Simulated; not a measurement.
# Simulated STM of Ag(110)-(1x3)-Tl surface alloy

Wanted: filled- and empty-state images of Ag(110)-(1x3)-Tl surface alloy.

Method: plane-wave DFT, PBE, built-in PAW, in the first sound run; inputs show where later runs differ.

Most raw output is cut from this account.

### Step 1. Starting point

The cell holds 15 atoms: 14 Ag and 1 Tl. Cell: a = 12.270 Å, b = 2.892 Å, c = 23.084 Å, α = 90.0°, β = 90.0°, γ = 90.0°. Vacuum lies along c.

### Step 2. Relaxing the slab

The structure is relaxed first, because levels and dipoles at a surface follow the positions of the outer atoms.

input.yaml

```yaml
crystal:
  lattice:
    - [12.27, 0.0, 0.0]
    - [0.0, 2.8920667351, 0.0]
    - [0.0, 0.0, 23.0841334701]
  atoms:
    - { symbol: Ag, position: [0.0, 0.0, 0.3682182834] }
    - { symbol: Ag, position: [0.33333333, 0.0, 0.3682182834] }
    - { symbol: Ag, position: [0.66666667, 0.0, 0.3682182834] }
    - { symbol: Ag, position: [0.16666667, 0.5, 0.4308601568] }
    - { symbol: Ag, position: [0.5, 0.5, 0.4308601568] }
    - { symbol: Ag, position: [0.83333333, 0.5, 0.4308601568] }
    - { symbol: Ag, position: [0.0, 0.0, 0.4935020303] }
    - { symbol: Ag, position: [0.33333333, 0.0, 0.4935020303] }
    - { symbol: Ag, position: [0.66666667, 0.0, 0.4935020303] }
    - { symbol: Ag, position: [0.16666667, 0.5, 0.5561439037] }
    - { symbol: Ag, position: [0.5, 0.5, 0.5561439037] }
    - { symbol: Ag, position: [0.83333333, 0.5, 0.5561439037] }
    - { symbol: Ag, position: [0.0, 0.0, 0.6187857772] }
    - { symbol: Ag, position: [0.33333333, 0.0, 0.6187857772] }
    - { symbol: Tl, position: [0.66666667, 0.0, 0.6317817166] }
kpoints:
  mp_grid: { grid: [3, 10, 1] }
hamiltonian:
  xc: pbe
scf:
  occupations: { method: fermi_dirac, width: 0.1 }
  convergence: { dr2_threshold: 1.0e-08 }
efield:
  axis: 3
  dipole_correction: true
  ramp_position: 0.97
  ramp_width: 0.06
relax:
  f_tol: 0.015
  max_steps: 90
  constraints: [{ sites: [0, 1, 2, 3, 4, 5] }]
output:
  write_potential: true
  write_density: true
  volumetric_format: npy
```

Started as:

```console
> dft run input.yaml --threads 4 --pin off --max-ram 12288MiB --backend cpu --events-out ev --progress --plain --runs-dir out
```

It took 3.3 min on 4 threads of Arm Neoverse V2, shared host; peak memory 3.1 GiB; 12 min of CPU time.

Relaxation path:

```csv
step,energy less that of the first step (eV),largest force component (eV/Å)
1,0.0000,0.4486
2,-0.0990,0.1711
3,-0.1173,0.0555
4,-0.1198,0.0072
```

The run keeps the 4 symmetry operations that it works with, so distortions that break them were not tested.

The atoms that moved most (Å):

```csv
atom,dx,dy,dz,length
Tl15,0.000,0.000,0.396,0.396
Ag10,0.000,0.000,0.138,0.138
Ag11,0.010,0.000,0.119,0.119
Ag12,-0.010,0.000,0.119,0.119
Ag9,0.000,0.000,0.107,0.107
Ag14,0.012,0.000,0.059,0.060
Ag13,-0.012,0.000,0.059,0.060
Ag7,0.009,0.000,0.040,0.041
```

The relaxed structure:

```cif
data_structure
_symmetry_space_group_name_H-M 'P 1'
_symmetry_Int_Tables_number 1
_cell_length_a 12.2700
_cell_length_b 2.8921
_cell_length_c 23.0841
_cell_angle_alpha 90.000
_cell_angle_beta 90.000
_cell_angle_gamma 90.000
_cell_volume 819.16
loop_
_atom_site_label
_atom_site_type_symbol
_atom_site_fract_x
_atom_site_fract_y
_atom_site_fract_z
_atom_site_occupancy
Ag1 Ag 0.00000 0.00000 0.36822 1
Ag2 Ag 0.33333 0.00000 0.36822 1
Ag3 Ag 0.66667 0.00000 0.36822 1
Ag4 Ag 0.16667 0.50000 0.43086 1
Ag5 Ag 0.50000 0.50000 0.43086 1
Ag6 Ag 0.83333 0.50000 0.43086 1
Ag7 Ag 0.00070 0.00000 0.49523 1
Ag8 Ag 0.33264 0.00000 0.49523 1
Ag9 Ag 0.66667 0.00000 0.49814 1
Ag10 Ag 0.16667 0.50000 0.56213 1
Ag11 Ag 0.50083 0.50000 0.56129 1
Ag12 Ag 0.83250 0.50000 0.56129 1
Ag13 Ag 0.99902 0.00000 0.62132 1
Ag14 Ag 0.33431 0.00000 0.62132 1
Tl15 Tl 0.66667 0.00000 0.64892 1
```

This step gave:

```yaml
energy_at_zero_smearing: -117708.1004 eV
work_function_upper_face: 3.928 eV
work_function_lower_face: 4.167 eV
dipole_along_the_normal: 0.04697 e·Å
step_between_the_vacuum_levels: -0.2395 eV
```

The relaxation took 4 steps and lowered the energy by 0.12 eV; the largest force on the free atoms ends at 0.0072 eV/Å.

The work function of the upper face is 3.93 eV.

### Step 3. Images and spectra

This step: plane-wave DFT, PBE, built-in PAW; Tersoff-Hamann images.

In the Tersoff-Hamann model the current follows the density of the states between the Fermi level and the bias, at the tip's place. That density is a faint tail, so the mesh is dense, empty bands are added and converged tightly, and narrow windows give the spectrum.

input.yaml

```yaml
crystal:
  lattice:
    - [12.27, 0.0, 0.0]
    - [0.0, 2.8920667351, 0.0]
    - [0.0, 0.0, 23.0841334701]
  atoms:
    - { symbol: Ag, position: [1.7e-09, 0.0, 0.3682182834] }
    - { symbol: Ag, position: [0.3333333317, 0.0, 0.3682182834] }
    - { symbol: Ag, position: [0.6666666667, 0.0, 0.3682182834] }
    - { symbol: Ag, position: [0.1666666667, 0.5, 0.4308601568] }
    - { symbol: Ag, position: [0.5000000017, 0.5, 0.4308601568] }
    - { symbol: Ag, position: [0.8333333317, 0.5, 0.4308601568] }
    - { symbol: Ag, position: [0.0006977971, 0.0, 0.4952300303] }
    - { symbol: Ag, position: [0.3326355363, 0.0, 0.4952300303] }
    - { symbol: Ag, position: [0.6666666667, 0.0, 0.4981365056] }
    - { symbol: Ag, position: [0.1666666667, 0.5, 0.5621344402] }
    - { symbol: Ag, position: [0.5008318466, 0.5, 0.5612917179] }
    - { symbol: Ag, position: [0.8325014867, 0.5, 0.5612917179] }
    - { symbol: Ag, position: [-0.000975879, 0.0, 0.6213214213] }
    - { symbol: Ag, position: [0.3343092123, 0.0, 0.6213214213] }
    - { symbol: Tl, position: [0.6666666667, 0.0, 0.6489218727] }
kpoints:
  mp_grid: { grid: [6, 20, 1] }
hamiltonian:
  xc: pbe
scf:
  occupations: { method: fermi_dirac, width: 0.05 }
  convergence: { dr2_threshold: 1.0e-09 }
  n_extra_bands: 30
efield:
  axis: 3
  dipole_correction: true
  ramp_position: 0.97
  ramp_width: 0.06
output:
  band_densities:
    - { e_range: [-0.3, 0] }
    - { e_range: [-1.0, 0] }
    - { e_range: [-2.0, 0] }
    - { e_range: [0, 0.3] }
    - { e_range: [0, 1.0] }
    - { e_range: [0, 2.0] }
    - { e_range: [-2.0, -1.8] }
    - { e_range: [-1.8, -1.6] }
    - { e_range: [-1.6, -1.4] }
    - { e_range: [-1.4, -1.2] }
    - { e_range: [-1.2, -1.0] }
    - { e_range: [-1.0, -0.8] }
    - { e_range: [-0.8, -0.6] }
    - { e_range: [-0.6, -0.4] }
    - { e_range: [-0.4, -0.2] }
    - { e_range: [-0.2, 0.0] }
    - { e_range: [0.0, 0.2] }
    - { e_range: [0.2, 0.4] }
    - { e_range: [0.4, 0.6] }
    - { e_range: [0.6, 0.8] }
    - { e_range: [0.8, 1.0] }
    - { e_range: [1.0, 1.2] }
    - { e_range: [1.2, 1.4] }
    - { e_range: [1.4, 1.6] }
    - { e_range: [1.6, 1.8] }
    - { e_range: [1.8, 2.0] }
  band_residual_tolerance: 0.0001
  dos: { projected: true, e_range: [-5, 4] }
  write_potential: true
  write_density: true
  volumetric_format: npy
```

Elapsed: 4.5 min, on 4 threads; peak memory 7.1 GiB; 18 min of CPU time.

This step gave:

```yaml
energy_at_zero_smearing: -117708.1582 eV
work_function_upper_face: 3.984 eV
work_function_lower_face: 4.193 eV
dipole_along_the_normal: 0.04103 e·Å
decay_constant_at_minus_0p3_v: 1.046 Å⁻¹
decay_constant_at_minus_1_v: 1.108 Å⁻¹
decay_constant_at_minus_2_v: 1.135 Å⁻¹
decay_constant_at_plus_0p3_v: 1.062 Å⁻¹
decay_constant_at_plus_1_v: 0.9780 Å⁻¹
decay_constant_at_plus_2_v: 0.9100 Å⁻¹
step_between_the_vacuum_levels: -0.2092 eV
```

Tip height over the top atom over a1 and a2. Constant current at the density 1.303e-04 e/Å^3, sample bias +2 V.

Ten even steps from '0' (3.61 Å) to '9' (4.35 Å):
```
332100012334444567999997654444
332100012334444567999997654444
332100012334444567899987654444
332100012334444567899987654444
332100012334444567899987654444
332100012334434567899987654344
332100012334434567899987654344
332100012334334567899987654334
332100012334334567899987654334
332100012334334567899987654334
332100012334334567899987654334
332100012334334567899987654334
332100012334434567899987654344
332100012334434567899987654344
332100012334444567899987654444
332100012334444567899987654444
332100012334444567899987654444
332100012334444567999997654444
332100012334444567999997654444
332100012334444567999997654444
```
Columns: a1 from 0 to 0.967; rows upwards: a2 from 0 to 0.95.

Tip height over the top atom over a1 and a2. Constant current at the density 1.653e-04 e/Å^3, sample bias -0.3 V.

Ten even steps from '_' (1.66 Å) to '@' (3.16 Å):
```
::::....______....::::::....::==**%%@@@@@@@@@@%%**==::....::
::::....______....::::::....::==**%%@@@@@@@@@@%%**==::....::
::......______......::::....::==**%%@@@@@@@@@@%%**==::....::
::......______......::......::==**##@@@@@@@@@@##**==::......
......__________............::==**##%%@@@@@@%%##**==::......
......__________............::==**##%%@@@@@@%%##**==::......
......__________............::==**##%%@@@@@@%%##**==::......
......__________............::==**##%%@@@@@@%%##**==::......
......__________............::--**##%%@@@@@@%%##**--::......
......__________............::--**##%%@@@@@@%%##**--::......
......__________............::--**##%%@@@@@@%%##**--::......
......__________............::==**##%%@@@@@@%%##**==::......
......__________............::==**##%%@@@@@@%%##**==::......
......__________............::==**##%%@@@@@@%%##**==::......
......__________............::==**##%%@@@@@@%%##**==::......
::......______......::......::==**##@@@@@@@@@@##**==::......
::......______......::::....::==**%%@@@@@@@@@@%%**==::....::
::::....______....::::::....::==**%%@@@@@@@@@@%%**==::....::
::::....______....::::::....::==**%%@@@@@@@@@@%%**==::....::
::::....______....::::::....::==**%%@@@@@@@@@@%%**==::....::
```
Columns: a1 from 0 to 0.967; rows upwards: a2 from 0 to 0.95.

Tip height over the top atom over a1 and a2. Constant current at the density 7.889e-06 e/Å^3, sample bias -0.3 V.

Values in Å, 12 rows by 16 columns, each cell a mean:
```
3.37 3.29 3.22 3.22 3.30 3.38 3.50 3.76 4.12 4.38 4.50 4.49 4.35 4.07 3.73 3.48
3.36 3.28 3.22 3.22 3.29 3.38 3.50 3.76 4.12 4.37 4.50 4.49 4.34 4.07 3.73 3.48
3.36 3.28 3.21 3.22 3.29 3.37 3.50 3.76 4.12 4.37 4.50 4.49 4.34 4.07 3.72 3.47
3.36 3.28 3.21 3.21 3.29 3.37 3.49 3.75 4.11 4.37 4.49 4.48 4.34 4.06 3.72 3.47
3.36 3.27 3.20 3.21 3.28 3.37 3.49 3.75 4.11 4.36 4.49 4.48 4.33 4.06 3.72 3.47
3.35 3.27 3.20 3.21 3.28 3.37 3.49 3.75 4.11 4.36 4.49 4.48 4.33 4.06 3.72 3.47
3.35 3.27 3.20 3.21 3.28 3.37 3.49 3.75 4.11 4.36 4.49 4.48 4.33 4.06 3.72 3.47
3.36 3.27 3.21 3.21 3.29 3.37 3.49 3.75 4.11 4.37 4.49 4.48 4.34 4.06 3.72 3.47
3.36 3.28 3.21 3.22 3.29 3.37 3.49 3.76 4.11 4.37 4.49 4.48 4.34 4.07 3.72 3.47
3.36 3.28 3.21 3.22 3.29 3.38 3.50 3.76 4.12 4.37 4.50 4.49 4.34 4.07 3.73 3.48
3.37 3.28 3.22 3.22 3.30 3.38 3.50 3.76 4.12 4.38 4.50 4.49 4.34 4.07 3.73 3.48
3.37 3.29 3.22 3.22 3.30 3.38 3.50 3.76 4.12 4.38 4.50 4.49 4.35 4.07 3.73 3.48
```
Columns: a1 from 0 to 0.967; rows upwards: a2 from 0 to 0.95.

Tip height over the top atom over a1 and a2. Constant current at the density 4.502e-04 e/Å^3, sample bias -1 V.

Ten even steps from '_' (1.76 Å) to '@' (3.11 Å):
```
::::::..______..::::::::::..::==**##@@@@@@@@@@##**==::..::::
::::::..______..::::::::::..::==**##@@@@@@@@@@##**==::..::::
::::::..______..::::::::::..::==**##@@@@@@@@@@##**==::..::::
::::....______....::::::::..::--**##%%@@@@@@%%##**--::..::::
::::....______....::::::::..::--++##%%@@@@@@%%##++--::..::::
::::....______....::::::....::--++##%%@@@@@@%%##++--::....::
::::....______....::::::....::--++##%%@@@@@@%%##++--::....::
::::..__________..::::::....::--++##%%@@@@@@%%##++--::....::
::::..__________..::::::....::--++##%%@@@@@@%%##++--::....::
::::..__________..::::::....::--++##%%@@@@@@%%##++--::....::
::::..__________..::::::....::--++##%%@@@@@@%%##++--::....::
::::..__________..::::::....::--++##%%@@@@@@%%##++--::....::
::::....______....::::::....::--++##%%@@@@@@%%##++--::....::
::::....______....::::::....::--++##%%@@@@@@%%##++--::....::
::::....______....::::::::..::--++##%%@@@@@@%%##++--::..::::
::::....______....::::::::..::--**##%%@@@@@@%%##**--::..::::
::::::..______..::::::::::..::==**##@@@@@@@@@@##**==::..::::
::::::..______..::::::::::..::==**##@@@@@@@@@@##**==::..::::
::::::..______..::::::::::..::==**##@@@@@@@@@@##**==::..::::
::::::..______..::::::::::::::==**##@@@@@@@@@@##**==::::::::
```
Columns: a1 from 0 to 0.967; rows upwards: a2 from 0 to 0.95.

Density over a1 and a2. Constant height 4 Å over the top atom, sample bias -0.3 V.

Ten even steps from '_' (0.14 × 1e-5 e/Å³) to '@' (2.55 × 1e-5 e/Å³):
```
__________________________....::==**%%@@@@@@%%**==::....____
__________________________....::==**%%@@@@@@%%**==::....____
__________________________....::==**%%@@@@@@%%**==::....____
__________________________....::==**##@@@@@@##**==::....____
__________________________....::==**##@@@@@@##**==::....____
__________________________....::==**##@@@@@@##**==::....____
__________________________....::==**##@@@@@@##**==::....____
__________________________....::==**##@@@@@@##**==::....____
__________________________....::==**##%%@@%%##**==::....____
__________________________....::==**##%%@@%%##**==::....____
__________________________....::==**##%%@@%%##**==::....____
__________________________....::==**##@@@@@@##**==::....____
__________________________....::==**##@@@@@@##**==::....____
__________________________....::==**##@@@@@@##**==::....____
__________________________....::==**##@@@@@@##**==::....____
__________________________....::==**##@@@@@@##**==::....____
__________________________....::==**%%@@@@@@%%**==::....____
__________________________....::==**%%@@@@@@%%**==::....____
__________________________....::==**%%@@@@@@%%**==::....____
__________________________....::==**%%@@@@@@%%**==::....____
```
Columns: a1 from 0 to 0.967; rows upwards: a2 from 0 to 0.95.

The local density of states 4 A over the top atom by energy, zero at the Fermi level; values in e/(Å³ eV):

```csv
energy (eV),mean over the cell,over Tl (atom 15),over Ag (atom 13)
-1.90,2.8e-6,8.1e-6,1.0e-6
-1.70,1.6e-6,5.8e-6,5.7e-7
-1.50,6.5e-6,9.5e-6,6.4e-6
-1.30,4.6e-6,5.0e-6,5.6e-6
-1.10,6.9e-6,9.7e-6,6.0e-6
-0.90,5.7e-6,1.4e-5,3.7e-6
-0.70,1.9e-5,6.6e-5,5.9e-6
-0.50,1.3e-5,4.6e-5,3.4e-6
-0.30,1.3e-5,3.8e-5,5.3e-6
-0.10,3.5e-5,1.1e-4,9.4e-6
0.10,2.9e-5,8.9e-5,9.3e-6
0.30,1.1e-5,3.5e-5,3.2e-6
0.50,2.8e-5,7.5e-5,1.1e-5
0.70,5.5e-5,7.8e-5,5.4e-5
0.90,6.3e-5,7.6e-5,7.1e-5
1.10,7.5e-5,1.2e-4,7.1e-5
1.30,8.1e-5,9.0e-5,9.5e-5
1.50,7.8e-5,1.7e-4,6.8e-5
1.70,8.6e-5,1.6e-4,8.6e-5
1.90,1.5e-4,3.9e-4,7.0e-5
```

States from -0.3 to 0 eV. Table of planar mean of the window's density by height over the top atom:

```csv
height over the top atom (Å),planar mean of the window's density (e/Å³)
1.50,9.9e-4
1.75,6.6e-4
2.00,4.2e-4
2.25,2.7e-4
2.50,1.7e-4
2.75,1.0e-4
3.00,6.2e-5
3.25,3.7e-5
3.50,2.2e-5
3.75,1.3e-5
4.00,7.9e-6
4.25,4.7e-6
4.50,2.7e-6
4.75,1.6e-6
5.00,9.4e-7
5.25,5.5e-7
5.50,3.2e-7
5.75,1.9e-7
6.00,1.1e-7
6.25,6.3e-8
6.50,3.6e-8
6.75,2.1e-8
```

Projected DOS per atom over height of the atomic layer and energy from the Fermi level. Layers: Ag3 Ag3 Ag3 Ag3 Ag2 Tl from below.

Ten even steps from '0' (0.05 states/eV) to '9' (5.05 states/eV), each cell a mean:
```
000001
000001
000000
000001
000001
000001
000000
000001
000001
000001
000001
000001
000000
000000
000000
000000
222220
976690
856680
845580
766770
684750
```
Columns: height of the atomic layer (Å) from 8.5 to 15.0 (not evenly spaced); rows upwards: energy from the Fermi level (eV) from -4.97 to 3.92.

(Continued in part 2 of 2.)

[Logs are printed without paths, hosts, clocks, repeated set-up lines and the standing remarks that a program may print on its own settings, such as how far it seeks lower states.]

[Hosts, paths, dates, database ids (printed as entryN), source tags and the programs' standing remarks are cut or masked in the printed files.]
